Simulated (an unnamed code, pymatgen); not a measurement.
# ZnSi₃Pt: diffraction from a script

Wanted: positions, intensities and indices of the lines of ZnSi3Pt. The structure is made up (other elements in a known structure type) and was relaxed with DFT (r2SCAN) in that symmetry; it need not be stable.

Library: pymatgen 2026.9.24; kinematic powder neutron diffraction, constant wavelength, bound coherent scattering lengths of natural elements, Lorentz factor 1/(sin² θ cos θ), nuclear scattering alone.

## Run 1: neutrons of λ = 1.5402 Å

sample.cif:

```cif
data_sample
_cell_length_a 3.85458
_cell_length_b 3.85458
_cell_length_c 10.74992
_cell_angle_alpha 90.0000
_cell_angle_beta 90.0000
_cell_angle_gamma 90.0000
_space_group_name_H-M_alt 'I4mm'
_space_group_IT_number 107
loop_
_space_group_symop_operation_xyz
  'x,y,z'
  '-y,x,z'
  '-x,-y,z'
  'y,-x,z'
  '-x,y,z'
  'y,x,z'
  'x,-y,z'
  '-y,-x,z'
  'x+1/2,y+1/2,z+1/2'
  '-y+1/2,x+1/2,z+1/2'
  '-x+1/2,-y+1/2,z+1/2'
  'y+1/2,-x+1/2,z+1/2'
  '-x+1/2,y+1/2,z+1/2'
  'y+1/2,x+1/2,z+1/2'
  'x+1/2,-y+1/2,z+1/2'
  '-y+1/2,-x+1/2,z+1/2'
loop_
_atom_site_label
_atom_site_type_symbol
_atom_site_fract_x
_atom_site_fract_y
_atom_site_fract_z
_atom_site_occupancy
  Pt1 Pt 0.500000 0.500000 0.12134 1
  Zn1 Zn 0.000000 0.000000 0.03585 1
  Si1 Si 0.500000 0.000000 0.26105 1
  Si2 Si 0.000000 0.000000 0.40142 1
```

Contents of run.py:

```python
from pymatgen.analysis.diffraction.neutron import NDCalculator
from pymatgen.io.cif import CifParser

s = CifParser("sample.cif", occupancy_tolerance=1.01).parse_structures(primitive=False)[0]
print(s.composition.formula, "|", len(s), "sites | density %.3f g/cm^3" % s.density)
calc = NDCalculator(wavelength=1.5402, debye_waller_factors={"Pt": 0.22, "Zn": 0.4, "Si": 0.52})
pat = calc.get_pattern(s, two_theta_range=(0, 90))
print("2theta      d       I   hkl x multiplicity")
for tt, d, i, hkls in zip(pat.x, pat.d_hkls, pat.y, pat.hkls):
    if i >= 1:
        print("%7.3f %7.4f %7.2f  " % (tt, d, i) + " ".join("(" + " ".join(map(str, h["hkl"])) + ")x%d" % h["multiplicity"] for h in hkls))
```

```console
$ python run.py
```

```text
Zn2 Si6 Pt2 | 10 sites | density 7.168 g/cm^3
2theta      d       I   hkl x multiplicity
 16.475  5.3750   19.41  (0 0 2)x2
 24.508  3.6284   22.31  (1 0 1)x8
 32.824  2.7256   24.92  (1 1 0)x4
 33.303  2.6875    2.66  (0 0 4)x2
 34.127  2.6244   52.63  (1 0 3)x8
 36.938  2.4309  100.00  (1 1 2)x8
 47.103  1.9273   77.81  (2 0 0)x4
 47.459  1.9137   59.80  (1 1 4)x8
 48.427  1.8777   63.41  (1 0 5)x8
 50.236  1.8142    9.54  (2 0 2)x8
 50.913  1.7917    6.57  (0 0 6)x2
 53.802  1.7021   10.57  (2 1 1)x16
 58.905  1.5662    3.85  (2 0 4)x8
 59.438  1.5534   38.89  (2 1 3)x16
 61.911  1.4972    2.19  (1 1 6)x8
 65.340  1.4266   13.28  (1 0 7)x8
 68.817  1.3628   41.02  (2 2 0)x4
 69.864  1.3449   69.28  (2 1 5)x16
 69.934  1.3437   10.62  (0 0 8)x2
 71.319  1.3210    5.56  (2 2 2)x8
 71.870  1.3122   14.86  (2 0 6)x8
 74.261  1.2758    3.26  (3 0 1)x8
 78.364  1.2189   11.68  (3 1 0)x8
 78.631  1.2155    2.53  (2 2 4)x8
 79.097  1.2095   12.72  (3 0 3)x8
 79.429  1.2052    1.53  (1 1 8)x8
 80.756  1.1887   53.66  (3 1 2)x16
 84.381  1.1467   18.99  (2 1 7)x16
 84.906  1.1409   16.10  (1 0 9)x8
 87.853  1.1101   46.26  (3 1 4)x16
 88.572  1.1029   25.54  (3 0 5)x8
 88.637  1.1023   31.01  (2 0 8)x8
```

It took 1.1 s on 4 threads of Arm Neoverse V2 (shared host), peak memory 0.17 GiB.

32 lines are printed; the strongest is 112 at 36.94° (d = 2.431 Å).

**Reading.** The cell of run 1 is tetragonal, I4mm. All indices obey h+k+l=2n, so the lattice is body-centred (I). The space group sets no further condition on zones or rows. Absences alone leave I4, I-4, I4/m, I422, I4mm, I-4m2, I-42m and I4/mmm; intensities must choose among them.

[Logs are printed without paths, hosts, clocks, repeated set-up lines and the standing remarks that a program may print on its own settings, such as how far it seeks lower states.]

[A formula made up here can match a known compound.]
